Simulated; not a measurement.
## TeWS (2H monolayer (Janus)): band edges against the vacuum level

How far do hybrids and GW move each band edge of TeWS (2H monolayer (Janus)) on an absolute scale?

Main program and level: unnamed code; density functionals and G0W0, plane waves, PAW, Coulomb interaction cut off across the vacuum.

**1. The starting structure**

The cell holds 3 atoms: 1 W, 1 S and 1 Te. Its edges and angles: a = 3.317 Å, b = 3.317 Å, c = 30.000 Å, α = 90.0°, β = 90.0°, γ = 120.0°. Vacuum lies along c.

The structure was relaxed with PBEsol. The runs that relaxed it are not among those shown. Spin-orbit coupling is left out unless a step names it. The Coulomb interaction is cut off across the vacuum.

**2. PBEsol, 6×6×1 mesh**

Levels along a band path, at the cheap level, show where the edges lie and whether the meshes to come will hold them.

This step: DFT, PBEsol, plane waves, PAW; PAW set soft_1.

File input.yaml:

```yaml
crystal:
  lattice:
    - [3.3167093228, 0.0, 0.0]
    - [-1.6583546614, 2.8723545305, 0.0]
    - [0.0, 0.0, 30.0]
  atoms:
    - { symbol: W, position: [0.3333333333, 0.6666666667, 0.5071411286] }
    - { symbol: S, position: [0.6666666667, 0.3333333333, 0.5563709437] }
    - { symbol: Te, position: [0.6666666667, 0.3333333333, 0.4436290563] }
  periodic: [true, true, false]
kpoints:
  mp_grid: { grid: [6, 6, 1] }
  band_path:
    path:
      - [0, 0, 0]
      - [0.5, 0, 0]
      - [0.3333333333333, 0.3333333333333, 0]
      - [0, 0, 0]
    npoints: 10
hamiltonian:
  xc: pbesol
  pseudopotentials: { kind: paw, paw: { folder: soft_1 }, xc_functional: pbe }
scf:
  occupations: { method: fermi_dirac, width: 0.02 }
  n_extra_bands: 5
output:
  eigenvalues: true
  write_density: true
  write_potential: true
  elf: true
  volumetric_format: npy
```

On the command line:

```sh
$ dft run input.yaml --threads 4 --pin off --max-ram 17510MiB --backend cpu --events-out ev --progress --plain --runs-dir out
```

Numbers of over 12 decimals in the logs are rounded to 6 here.

Output:

```text
scf.n_extra_bands = 5 over 18 filled bands (N_el = 36.0): the run solves 23 bands
Engine: dft, aarch64-unknown-linux-gnu
Pseudopotentials: kind: paw
Pseudopotential: W, paw, valence charge 14, recommended cutoff 420 eV (normal), soft_1/W.paw
Pseudopotential: S, paw, valence charge 6, recommended cutoff 420 eV (normal), soft_1/S.paw
Pseudopotential: Te, paw, valence charge 16, recommended cutoff 420 eV (normal), soft_1/Te.paw
Functional definition: PBEsol
  exchange = pbesol_x
  correlation = pbesol_c
Crystal: 3 atoms, lattice volume = 285.803 Å³
Basis set: ecut = 420 eV, 5657 PW (Γ)
Bands: 23, of which v1, the nominal top of the filled ones, is band 18 counted from 1 (17 counted from 0)
Symmetry: 6 space group operations
Space group: P3m1 (ITA 156), of the structure as read, at distance tolerance 6.6e-5 Å
k-points: 7 of 36 (time reversal used)
Non-local potential: W, projectors of the file, l = 0: 3, l = 1: 2, l = 2: 2, l = 3: 1
Non-local potential: S, projectors of the file, l = 0: 2, l = 1: 2, l = 2: 1
Non-local potential: Te, projectors of the file, l = 0: 2, l = 1: 2, l = 2: 2, l = 3: 1
PAW form: soft (Blöchl's): semilocal exchange-correlation on the pseudo side does not see the compensation charge
PAW frozen core: W, regenerated for the run's functional, and the local potential with it (the file was generated under x = pbe(κ = 0.804, μ = 0.219515), c = pbe(β = 0.066725))
PAW frozen core: S, regenerated for the run's functional, and the local potential with it (the file was generated under x = pbe(κ = 0.804, μ = 0.219515), c = pbe(β = 0.066725))
PAW frozen core: Te, regenerated for the run's functional, and the local potential with it (the file was generated under x = pbe(κ = 0.804, μ = 0.219515), c = pbe(β = 0.066725))
PAW one-centre angular grid: W, 590 points (default); XC on 64 Gauss nodes
PAW one-centre angular grid: S, 110 points (default); XC on 64 Gauss nodes
PAW one-centre angular grid: Te, 590 points (default); XC on 64 Gauss nodes
Initial density: superposition of atomic densities (neutral atoms: chi_scale 0, normalization atom)
Initial wavefunctions: pseudopotential atomic-orbital guess
Functional: x = pbesol(κ = 0.804, μ = 0.123457), c = pbesol(β = 0.046)
SCF iter   1: F=—  HF=-18045.850232 eV  |F-HF|=—  |Δ(HF+E_count)|=         —  Δρ=1.70e-2  dr2=3.59e0  ethr=3.10e-3  ⟨swp⟩=18.4  Hψ=1554  notcnv=0
preconditioner: auto → Resta (q_TF=auto, 1.932 Å⁻¹)  ε∞=2.1  [insulator: Δε(μ)=1.354 eV  Ē_g=8.748 eV  σ=0.020 eV  W_gap=1.00  n_scr=18 (ndim 8)  ℏωp=9.3 eV  f_vac=0.748  D(μ)=0.00/eV (n_scr^D=0)  ε∞_Penn≈2.1  vacuum switching on, ρ_ref=5.6e-3 e/Å³]
SCF iter   2: F=—  HF=-18046.162971 eV  |F-HF|=—  |Δ(HF+E_count)|=   3.13e-1  Δρ=1.69e-2  dr2=1.03e1  ethr=3.10e-3  ⟨swp⟩=6.1  Hψ=516  notcnv=0  defer=7  recentre
SCF iter   3: F=—  HF=-18045.457177 eV  |F-HF|=—  |Δ(HF+E_count)|=   7.06e-1  Δρ=1.05e-2  dr2=1.02e0  ethr=3.10e-3  ⟨swp⟩=5.3  Hψ=432  notcnv=0  defer=5
SCF iter   4: F=—  HF=-18045.299959 eV  |F-HF|=—  |Δ(HF+E_count)|=   1.57e-1  Δρ=2.91e-3  dr2=2.37e-2  ethr=2.84e-3  ⟨swp⟩=3.7  Hψ=291  notcnv=0  defer=6
SCF iter   5: F=—  HF=-18045.304654 eV  |F-HF|=—  |Δ(HF+E_count)|=   4.70e-3  Δρ=1.32e-3  dr2=8.78e-3  ethr=6.59e-5  ⟨swp⟩=4.3  Hψ=439  notcnv=0  defer=7
SCF iter   6: F=—  HF=-18045.302722 eV  |F-HF|=—  |Δ(HF+E_count)|=   1.93e-3  Δρ=4.06e-4  dr2=3.88e-4  ethr=2.44e-5  ⟨swp⟩=3.7  Hψ=367  notcnv=0  defer=7
SCF iter   7: F=—  HF=-18045.302885 eV  |F-HF|=—  |Δ(HF+E_count)|=   1.63e-4  Δρ=1.39e-4  dr2=6.21e-5  ethr=1.08e-6  ⟨swp⟩=2.9  Hψ=299  notcnv=0  defer=7
SCF iter   8: F=—  HF=-18045.302884 eV  |F-HF|=—  |Δ(HF+E_count)|=   1.57e-6  Δρ=6.50e-5  dr2=1.50e-5  ethr=1.72e-7  ⟨swp⟩=3.1  Hψ=359  notcnv=0  defer=7
SCF iter   9: F=—  HF=-18045.302887 eV  |F-HF|=—  |Δ(HF+E_count)|=   3.16e-6  Δρ=1.46e-5  dr2=1.46e-6  ethr=4.17e-8  ⟨swp⟩=4.3  Hψ=363  notcnv=0  defer=7
SCF iter  10: F=—  HF=-18045.302888 eV  |F-HF|=—  |Δ(HF+E_count)|=   8.29e-7  Δρ=4.64e-6  dr2=1.08e-7  ethr=4.06e-9  ⟨swp⟩=3.4  Hψ=308  notcnv=0  defer=7
SCF iter  11: F=-18045.302888 eV  HF=-18045.302888 eV  |F-HF|=8.26e-9  |Δ(HF+E_count)|=   1.32e-7  Δρ=2.37e-6  dr2=2.15e-8  ethr=2.78e-10  ⟨swp⟩=16.0  Hψ=672  notcnv=0
SCF 1 converged in 11 iterations: F = -18045.302888 eV  dr2 = 2.15e-8
[...]
NSCF: frozen V_eff on 31 k-points
WARN: The output density's exchange-correlation potential varies sharply where the density is thin. Do not read a vacuum level from v_tot or v_xc, or from such a field of the output density. On a cell that repeats whose density bears no net charge and no dipole along the vacuum's axis use v_es (v_loc + v_h of the components); under efield.dipole_correction with no amplitude use v_es + v_field, which holds any externa [...]
SCF converged after 11 iterations
Free energy (F): -18045.302888 eV
Harris-Foulkes:  -18045.302888 eV  (|F-HF|=8.26e-9)
Internal energy: -18045.302888 eV  (E = F + TS)
E sigma→0 (E₀):  -18045.302888 eV
Fermi energy:    -4.421524 eV
--- Per-component energies (eV) ---
  E_band       = -1020.300585
  E_kinetic    = 702.419082
  E_local      = -75207.004006  (includes V_loc(G=0)·N_el)
  E_nonlocal   = 81.377896
  E_hartree    = 37195.640520
  E_xc         = -476.040954
  E_vxc        = -416.459500  (∫ρ·V_xc dr)
  E_paw        = -13638.078528  (= ΣΔE_a)
  E_vpaw       = -571.893034  (= ΣTr[D̂ρ^β])
  E_aug_tail   = 0.000231  (compensation charges beyond the density's cutoff)
  E_ewald      = 33295.724253
  E_core_change = 0.658618  (= ΣΔE_core)
  E_smearing   = -0.000000  (= −TS)
  E_closure    = -0.000000  (closes the sum)
  Σ components = -18045.302888   (vs F -18045.302888, Δ=0.00e0)
--- Band table (eV; the first three rows and the last of 7) ---
  k-point 0: bands = [... 14 lower, -7.8830, -5.9751, -5.9751, -5.0863, -2.2812 (-2.2812°), -2.2812 (-2.2812°), -1.3575, -1.2203, ... 1 higher]
  k-point 1: bands = [... 14 lower, -7.8291, -6.6765, -6.2384, -5.3633, -2.9866, -2.3422, -2.2921, -1.3421, ... 1 higher]
  k-point 2: bands = [... 14 lower, -8.1107, -7.2800, -6.1789, -5.9948, -3.4579, -2.8332, -1.6653, -0.8762, ... 1 higher]
  k-point 6: bands = [... 14 lower, -8.7685, -8.6077, -7.2905, -5.3804, -3.6988, -2.6186, -1.6323, -0.3556, ... 1 higher]
  ° read free of the cell's end (the report's vacuum.weakly_bound_levels)
```

The job ended after 3.6 s (4 threads of Arm Neoverse V2, shared host; peak memory 0.54 GiB; 13 s of CPU time).

This step gave:

```
filled bands                    : 18
gap                             : 1.341 eV
valence top at                  : Γ
conduction bottom at            : k = (0.200, 0.200, 0.000)
least direct gap                : 1.682 eV
cell height                     : 30.00 Å
thickness between outer atoms   : 3.382 Å
ionisation potential (top face) : 5.774 eV
electron affinity (top face)    : 4.433 eV
```

The gap is indirect, with the least direct gap 0.34 eV higher.

Table of planar mean of the electrostatic potential energy by height above the sheet's middle:

height above the sheet's middle (Å), planar mean of the electrostatic potential energy (eV) and a bar from the least value:
```
     -8.5       -0.7 ############################
     -8.0       -0.7 ############################
     -7.5       -0.7 ############################
     -7.0       -0.7 ############################
     -6.5       -0.7 ############################
     -6.0       -0.7 ############################
     -5.5       -0.7 ############################
     -5.0       -0.7 ############################
     -4.5       -0.7 ############################
     -4.0       -0.8 ############################
     -3.5       -1.1 ###########################
     -3.0       -2.6 #########################
     -2.5       -8.7 ###############
     -2.0      -13.7 ######
     -1.5      -13.5 #######
     -1.0      -12.5 ########
     -0.5      -11.8 ##########
      0.0      -17.7 
      0.5      -17.2 #
      1.0      -12.6 ########
      1.5      -13.1 #######
      2.0      -10.9 ###########
      2.5       -3.1 ########################
      3.0       -0.1 #############################
      3.5        0.5 ##############################
      4.0        0.7 ##############################
      4.5        0.7 ##############################
      5.0        0.7 ##############################
      5.5        0.7 ##############################
      6.0        0.7 ##############################
      6.5        0.7 ##############################
      7.0        0.7 ##############################
      7.5        0.7 ##############################
      8.0        0.7 ##############################
      8.5        0.7 ##############################
```

**3. HSE06, 6×6×1 mesh**

HSE06 mixes in a quarter of exact exchange at short range. Exchange couples all pairs of k points, which makes a full band path dear, so levels are read on the mesh and at chosen points.

This step: DFT, HSE06, plane waves, PAW; PAW set soft_1.

File input.yaml:

```yaml
crystal:
  lattice:
    - [3.3167093228, 0.0, 0.0]
    - [-1.6583546614, 2.8723545305, 0.0]
    - [0.0, 0.0, 30.0]
  atoms:
    - { symbol: W, position: [0.3333333333, 0.6666666667, 0.5071411286] }
    - { symbol: S, position: [0.6666666667, 0.3333333333, 0.5563709437] }
    - { symbol: Te, position: [0.6666666667, 0.3333333333, 0.4436290563] }
  periodic: [true, true, false]
kpoints:
  mp_grid: { grid: [6, 6, 1] }
  band_path:
    path:
      - [0.0, 0.0, 0.0]
      - [0.5, 0.0, 0.0]
      - [0.3333333333, 0.3333333333, 0.0]
      - [0.2, 0.2, 0.0]
    npoints: 1
hamiltonian:
  xc: hse06
  pseudopotentials: { kind: paw, paw: { folder: soft_1 } }
scf:
  occupations: { method: fixed }
  n_extra_bands: 5
  convergence: { dr2_threshold: 1.0e-10 }
output:
  eigenvalues: true
```

Output:

```text
[...]
davidson cushion auto → on  (no smearing: the cushion is to keep the highest requested band from converging to the state above it; pin scf.eigensolver.cushion to override)
Crystal: 3 atoms, lattice volume = 285.803 Å³
Basis set: ecut = 420 eV, 5657 PW (Γ)
Bands: 23, of which v1, the nominal top of the filled ones, is band 18 counted from 1 (17 counted from 0)
Symmetry: 6 space group operations
[...]
k-points: 7 of 36 (time reversal used)
[...]
iter 1 solved again at ethr=9.06e-3 eV; its pass at ethr=1.00e-1 eV (dr2=3.26e0 eV) is discarded
[...]
SCF iter   9: F=-18269.119053 eV  HF=-18269.119124 eV  |F-HF|=7.06e-5  |Δ(HF+E_count)|=   9.17e-5  Δρ=1.79e-4  dr2=1.79e-4  ethr=3.35e-6  ⟨swp⟩=2.9  Hψ=363  notcnv=0  defer=2
SCF 1 stopped early in 9 iterations: F = -18269.119053 eV  dr2 = 1.79e-4
[...]
NSCF: frozen V_eff on 4 k-points
hybrid SCF converged: 2 outer / 18 inner (+9 warm-up), last move |dexx| = 4.56e-7 eV, tail = 1.50e-8 eV
Stability not checked: this state was not tested for a lower state beside it, because the functional holds exact exchange (a hybrid, or Hartree-Fock), whose exchange loop this test does not read (fock_operator; see scf.lower_state_search)
Free energy (F): -18274.992378 eV
Frozen-core exchange: fock
[...]
Internal energy: -18274.992378 eV  (E = F + TS)
E sigma→0 (E₀):  -18274.992378 eV
Fermi energy:    -5.414454 eV
[...]
--- Band table (eV; the first three rows and the last of 7) ---
  k-point 0: bands = [... 14 lower, -8.5636, -6.4000, -6.4000, -5.4145, -1.9282, -1.9282, -1.3013, -0.8465, ... 1 higher]
  k-point 1: bands = [... 14 lower, -8.5174, -7.1959, -6.6982, -5.7537, -2.7287, -1.9862, -1.9619, -0.9224, ... 1 higher]
  k-point 2: bands = [... 14 lower, -8.8535, -7.9049, -6.6615, -6.4676, -3.2232, -2.5600, -1.2341, -0.3759, ... 1 higher]
  k-point 6: bands = [... 14 lower, -9.6111, -9.3918, -7.9684, -5.6770, -3.5046, -2.3160, -1.2166, 0.1358, ... 1 higher]
  the weakly bound empty levels are not read free of the cell's end (exact_exchange)
```

Run time: 52 s. Hardware: 4 threads; peak memory 3.9 GiB.

This step gave:

- gap: 1.851 eV
- valence top at: Γ
- conduction bottom at: k = (0.200, 0.200, 0.000)
- least direct gap: 2.172 eV
- cell height: 30.00 Å
- thickness between outer atoms: 3.382 Å
- ionisation potential (top face): 6.172 eV
- electron affinity (top face): 4.321 eV
- exact-exchange fraction: 0.25

The gap stands +0.51 eV against PBEsol.

**4. PBE0, 6×6×1 mesh**

PBE0 keeps its quarter of exact exchange at all distances, which suits crystals with ε∞ near 4 best.

This step: DFT, PBE0, plane waves, PAW; PAW set soft_1.

Changes to input.yaml since step 3:

```diff
@@ -20,3 +20,3 @@
 hamiltonian:
-  xc: hse06
+  xc: pbe0
   pseudopotentials: { kind: paw, paw: { folder: soft_1 } }
@@ -25,4 +25,7 @@
   n_extra_bands: 5
-  convergence: { dr2_threshold: 1.0e-10 }
 output:
   eigenvalues: true
+  write_density: true
+  write_potential: true
+  elf: true
+  volumetric_format: npy
```

Output:

```text
[...]
Crystal: 3 atoms, lattice volume = 285.803 Å³
Basis set: ecut = 420 eV, 5657 PW (Γ)
Bands: 23, of which v1, the nominal top of the filled ones, is band 18 counted from 1 (17 counted from 0)
Symmetry: 6 space group operations
[...]
k-points: 7 of 36 (time reversal used)
[...]
k-point 0: bands = [... 14 lower, -8.9620, -6.7530, -6.7530, -5.7632, -1.5754, -1.5754, -1.0652, -0.4720, ... 1 higher]
  k-point 1: bands = [... 14 lower, -8.9133, -7.5560, -7.0584, -6.1081, -2.3841, -1.6298, -1.6060, -0.5494, ... 1 higher]
  k-point 2: bands = [... 14 lower, -9.2406, -8.2844, -7.0371, -6.8222, -2.8714, -2.2099, -0.8646, 0.0050, ... 1 higher]
  k-point 6: bands = [... 14 lower, -10.0098, -9.7865, -8.3463, -6.0125, -3.1797, -1.9627, -0.8344, 0.5015, ... 1 higher]
  the weakly bound empty levels are not read free of the cell's end (exact_exchange)
[key lines of the parts left out:]
Free energy (F): -18271.860148 eV
Fermi energy:    -5.763234 eV
```

The job ended after 52 s (4 threads; peak memory 3.9 GiB).

Numbers from this step:

```
gap                             : 2.533 eV
valence top at                  : Γ
conduction bottom at            : k = (0.200, 0.200, 0.000)
least direct gap                : 2.833 eV
ionisation potential (top face) : 6.528 eV
electron affinity (top face)    : 3.995 eV
```

The gap stands +1.19 eV against PBEsol.

**5. G0W0@PBEsol, 109 bands, 6×6×1 mesh**

Now the one-shot GW correction: screening in the RPA, then the self-energy of the levels asked for. This step takes PAW set soft_1 files.

This step: G0W0 on PBEsol, plane waves, PAW; PAW set soft_1.

File input.yaml:

```yaml
crystal:
  lattice:
    - [3.3167093228, 0.0, 0.0]
    - [-1.6583546614, 2.8723545305, 0.0]
    - [0.0, 0.0, 30.0]
  atoms:
    - { symbol: W, position: [0.3333333333, 0.6666666667, 0.5071411286] }
    - { symbol: S, position: [0.6666666667, 0.3333333333, 0.5563709437] }
    - { symbol: Te, position: [0.6666666667, 0.3333333333, 0.4436290563] }
  periodic: [true, true, false]
kpoints:
  mp_grid: { grid: [6, 6, 1] }
hamiltonian:
  xc: pbesol
  pseudopotentials: { kind: paw, paw: { folder: soft_1 }, xc_functional: pbe }
scf:
  occupations: { method: fixed }
gw:
  n_empty_bands: 91
  ecut_chi: 27.0
  qp_bands: [v2, c2]
  qp_kpoints: band_edges
  screening: { model: contour_deformation }
```

Output:

```text
[...]
Crystal: 3 atoms, lattice volume = 285.803 Å³
Basis set: ecut = 420 eV, 5657 PW (Γ)
Bands: 22, of which v1, the nominal top of the filled ones, is band 18 counted from 1 (17 counted from 0)
Symmetry: 6 space group operations
[...]
k-points: 7 of 36 (time reversal used)
[...]
1    20     -2.3420   -13.2235    -3.5285   -17.8573  0.7386    -1.1788    -1.2368  root
[...]
6    17     -7.2903   -18.8660     2.7106   -16.3259  0.7137    -7.1207    -7.1198  root
     6    18     -5.3802   -17.8173     0.9571   -17.3424  0.7397    -4.9026    -4.8979  root
     6    19     -3.6986   -15.2264    -3.1085   -19.5152  0.7358    -2.4522    -2.5183  root
     6    20     -2.6184   -13.0126    -3.3903   -17.4595  0.7387    -1.5111    -1.5618  root
[key lines of the parts left out:]
SCF converged after 11 iterations
Free energy (F): -18045.302888 eV
Fermi energy:    -5.085993 eV
```

Elapsed: 19 s, on 4 threads; peak memory 0.93 GiB.

Numbers from this step:

```
bands summed                                 : 109
plane waves in the screening matrix          : 115
G0W0 gap on the mesh                         : 2.070 eV
k of the valence top                         : 0, 0, 0
k of the conduction bottom                   : 0.1667, 0.1667, 0
starting gap on the mesh                     : 1.368 eV
least direct G0W0 gap on the computed points : 2.380 eV
```

The gap on the mesh goes from 1.37 eV to 2.07 eV, a correction of +0.70 eV. Between the two edge states, bare exchange in place of the xc potential would open the gap by 4.87 eV, and correlation takes back 4.16 eV. The start differs from the 1.34 eV found before because this mesh misses an edge.

(Part 1 of 2 ends here.)

[Paths, hosts, dates, memory and timing lines, banners, echoed tables and standing remarks are left out of the program output.]

[Logs are printed without paths, hosts, clocks, repeated set-up lines and the standing remarks that a program may print on its own settings, such as how far it seeks lower states.]

[Runs of the session that timed out or met a known fault of the program may be left out.]

[Cells called generated may have been cut or substituted from an entry of the Crystallography Open Database or the Materials Project.]

[Hosts, paths, dates, database ids (printed as entryN), source tags and the programs' standing remarks are cut or masked in the printed files.]
